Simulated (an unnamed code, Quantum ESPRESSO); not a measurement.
# Strain gauge factor of the direct gap in a hypothetical 1T-SrClBr monolayer

## Problem

A wide-gap sheet under biaxial strain shifts its band edges, and with them the photon energy at which direct absorption can begin. The gauge factor of the gap, in meV per per cent of strain, measures this shift. If a simple law holds, it also saves further electronic-structure runs.

The material here is a hypothetical 1T-SrClBr monolayer, built on a structure type and relaxed with PBE; it isn't known to exist free-standing. Its in-plane lattice was then scaled with the atomic heights held fixed. PBE calculations gave the least direct gap on the k mesh at strains of −1.5, 0, 1.5 and 3 %. The two inner values are 5.316 eV at 0 % and 5.226 eV at 1.5 %; the outer ones are in the table. A fifth run, at −3 %, is withheld.

| quantity | symbol | value | unit | origin |
| --- | --- | --- | --- | --- |
| strain of the withheld run | $\epsilon^*$ | −3 | % | setting of the series |
| gap at −1.5 % (first fitted row) | $E_a$ | 5.406 | eV | computed [1] |
| gap at 3 % (last fitted row) | $E_b$ | 5.136 | eV | computed [1] |

[1] Computed: Quantum ESPRESSO 7.5, plane-wave DFT, PBE, GBRV ultrasoft pseudopotentials.

(a) Find the gauge factor by least squares.

(b) Predict the gap at −3 % from the straight line, and find how far rounding of the data can move the prediction.

(c) Repeat the prediction with a power law in the lattice constant and with a parabola.

(d) Decide which band edge carries the change, and why the direct gap is fitted instead of the fundamental one.

## Deformation potentials and the slope

To first order in strain, each band edge moves in proportion to $\epsilon$. The difference between the conduction and valence deformation potentials is the slope of the gap:

$$E_g=E_0+D\epsilon .$$

Minimising the sum of squared residuals with respect to $E_0$ and $D$ gives a line through the means, with slope $D=S_{xy}/S_{xx}$ in centred variables.

Fitted rows; u = ε less its mean, w = E_g less its mean; the sums of the last two columns are S_xx and S_xy (computed: Quantum ESPRESSO 7.5, plane-wave DFT, PBE, GBRV ultrasoft pseudopotentials):

| row | ε (%) | E_g (eV) | u | w | u² | u·w |
| --- | --- | --- | --- | --- | --- | --- |
| 1 | −1.5 | 5.406 | −2.25 | 0.1350 | 5.062 | −0.30375 |
| 2 | 0.0 | 5.316 | −0.75 | 0.0450 | 0.562 | −0.03375 |
| 3 | 1.5 | 5.226 | 0.75 | −0.0450 | 0.562 | −0.03375 |
| 4 | 3.0 | 5.136 | 2.25 | −0.1350 | 5.062 | −0.30375 |
| sum | 3.0 | 21.084 |  |  | 11.248 | −0.67500 |
| mean | 0.75 | 5.2710 |  |  |  |  |

$$D=\frac{-0.67500\ \mathrm{eV\,\%}}{11.248\ \%^2}=-0.0600\ \mathrm{eV\ per\ \%}=-60.0\ \mathrm{meV\ per\ \%}.$$

Per unit strain this is $D_1=100\times(-0.0600)=-6.00$ eV. The intercept is

$$E_0=5.2710-(-0.0600)\times0.75=5.3160\ \mathrm{eV}.$$

Residuals of the line, E_g less (intercept + slope × ε) (arithmetic):

| ε | E_g | line | residual |
| --- | --- | --- | --- |
| −1.5 | 5.406 | 5.4060 | 0.0000 |
| 0.0 | 5.316 | 5.3160 | 0.0000 |
| 1.5 | 5.226 | 5.2260 | 0.0000 |
| 3.0 | 5.136 | 5.1360 | 0.0000 |

The rows lie on the line to the last printed digit. The zero residuals can't measure the scatter, so the rounding error takes their place. An error spread evenly over one digit of 0.001 eV has a standard deviation of about 0.3 digit, so $s=3.0\times10^{-4}$ eV.

## Extrapolating the line

$$E^*_{\rm lin}=5.3160+(-0.0600)\times(-3.000)=5.496\ \mathrm{eV}.$$

The standard error of a prediction at this strain is

$$\sigma_{\rm pred}=s\sqrt{1+\frac14+\frac{(-3.000-0.75)^2}{11.248}}
=3.0\times10^{-4}\sqrt{1+\frac14+1.250}
=4.7\times10^{-4}\ \mathrm{eV}.$$

A firm bound is also available. Row $i$ enters the prediction with weight $1/4+(\epsilon^*-\bar\epsilon)u_i/S_{xx}$, which gives 1, ½, 0 and −½ for the four rows. Errors of half a digit can therefore move the prediction by at most 1 meV.

## Two ways to bend the curve

Hopping integrals and bonding–antibonding splittings fall as powers of the bond length. If the whole gap followed one such power of the lattice constant, with $\epsilon$ now a fraction,

$$E_g=E_0(1+\epsilon)^{-p}\simeq E_0\left[1-p\epsilon+\tfrac12p(p+1)\epsilon^2\right].$$

This is a bold assumption for an ionic halide, whose gap owes much to the different site energies of metal and halogen. With the heights held, the bond length also isn't proportional to the lattice constant, so $p$ is an effective exponent. The first and last rows give

$$p=-\frac{\ln(5.136/5.406)}{\ln(1.03/0.985)}=1.15,$$

$$E^*_{\rm pow}=5.406\left(\frac{0.97}{0.985}\right)^{-1.15}=5.502\ \mathrm{eV}.$$

A parabola leaves the curvature free. For equal steps its second difference is constant, and the first and last steps of the series differ by twice that constant:

$$\bar\delta^2=\frac{(5.406-5.316)-(5.226-5.136)}2=0\ \mathrm{eV},$$

$$E^*_{\rm par}=5.406+(5.406-5.316)+0=5.496\ \mathrm{eV}.$$

The power law requires a second difference of $E_0p(p+1)(0.015)^2$, about 3 meV. Rounding can hide only 1 meV in $\bar\delta^2$, so the fitted rows already speak against this law. The parabola pays for its freedom: its row weights are 5/2, −3/2, −½ and ½, and rounding can move its prediction by 2.5 meV.

## Which edge moves

Band edges from the vacuum level in the fitted rows, and both gaps (computed: Quantum ESPRESSO 7.5, plane-wave DFT, PBE, GBRV ultrasoft pseudopotentials):

| ε (%) | valence top (eV) | conduction bottom (eV) | fundamental gap (eV) | least direct gap (eV) |
| --- | --- | --- | --- | --- |
| −1.5 | −7.641 | −2.235 | 5.406 | 5.406 |
| 0 | −7.639 | −2.325 | 5.315 | 5.316 |
| 1.5 | −7.609 | −2.410 | 5.199 | 5.226 |
| 3 | −7.577 | −2.492 | 5.085 | 5.136 |

Between −1.5 and 3 % the conduction bottom falls smoothly by about 0.26 eV. The valence top hardly moves in the first step, then rises by about 0.03 eV in each of the next two. This break shows that another valence valley takes over near zero strain.

The direct gap stays between the same two states and falls by 0.270 eV. If its upper state is the conduction bottom throughout, as the smooth motion suggests, its lower state rises by only about 0.01 eV. The conduction edge then carries nearly all of $D$. This division depends on which face supplies the vacuum reference, if the potential step between the chlorine and bromine faces changes with strain; the gap doesn't.

The fundamental gap has a kink where the valleys exchange. In the last step it falls by about 0.11 eV, against 0.09 eV for the direct gap, so −60.0 meV per % mustn't be used for it under tension.

## Comparison with the fuller calculations

| quantity | estimate | reference | unit | estimate less reference |
| --- | --- | --- | --- | --- |
| least direct gap on the mesh at −3 %, parabola | 5.496 | 5.494 (a) | eV | +0.0020 |
| least direct gap on the mesh at −3 %, straight line | 5.496 | 5.494 (a) | eV | +0.0020 |
| least direct gap on the mesh there, power law | 5.502 | 5.494 (a) | eV | +0.0080 |
| gauge factor, against the same four strains at another level | −60.0 | −58.7 (b) | meV per % | −1.3 (−2.2 %) |

(a) Full calculation of the withheld strain, by Quantum ESPRESSO 7.5, plane-wave DFT, PBE, GBRV ultrasoft pseudopotentials.

(b) Full calculation: Quantum ESPRESSO 7.5, plane-wave DFT, LDA, GBRV ultrasoft pseudopotentials.

The reference at −3 % is a full PBE run of the same kind as the fitted rows. It tests the extrapolation, not PBE.

The parabola agrees within rounding. The line is 2 meV high, about four standard errors, while rounding of the fitted rows and the reference together allows at most 1.5 meV. A line through the unrounded gaps misses by about 2 meV as well, so the cause is not rounding but a slight downward bend that grows towards compression. The power law is 8 meV high, of which 6 meV is its upward departure from the line.

The LDA slope, from the same four strained geometries, is weaker by 1.3 meV per %. This exceeds rounding and shows a small dependence on the functional. Both functionals are semilocal, however, so their closeness doesn't bound the error they share. They understate the gap itself; its change with strain is the sounder result.

An error of 1 % in the relaxed lattice constant, ordinary for PBE, would move the gap at nominal zero strain by about 60 meV and leave the slope of a straight line almost unchanged.

The larger reservation for an experiment is the clamped height. A real sheet changes thickness when stretched, which alters the bond lengths and angles and hence $D$. The value −60.0 meV per % is a clamped-atom gauge factor, not the one a strained sample would show.

## Range of validity

- **Strain:** the line is supported from −3 to 3 % for uniform biaxial strain at fixed heights. At larger strain, curvature, a change of the states forming the direct gap, or a structural instability takes over. A free sheet would tend to buckle under compression.
- **Temperature:** the formula describes a static lattice. Thermal expansion and electron–phonon coupling add shifts when the layer is warm, and zero-point motion does so even when it is cold.
- **Doping:** the monolayer must be undoped. Carriers fill band states and screen the interaction, which changes both the gap and the absorption threshold.
- **Coupling:** a substrate alters the screening and may fix the strain unevenly. Electron–hole binding places the optical edge below the quasiparticle gap. Spin–orbit coupling, left out here, mainly splits the bromine-derived valence states and matters most where valence states lie close together.

Wall times in the study that this comes from, which may hold more runs than are used here (SrBrCl), on shared hosts:

| program | run | level | atoms | k-mesh | cutoff | hardware | wall time |
| --- | --- | --- | --- | --- | --- | --- | --- |
| unnamed code | cell relaxation | PBE | 3 | 6×6×1 | 420 eV | 2 threads of Arm Neoverse V2 | 9.9 s |
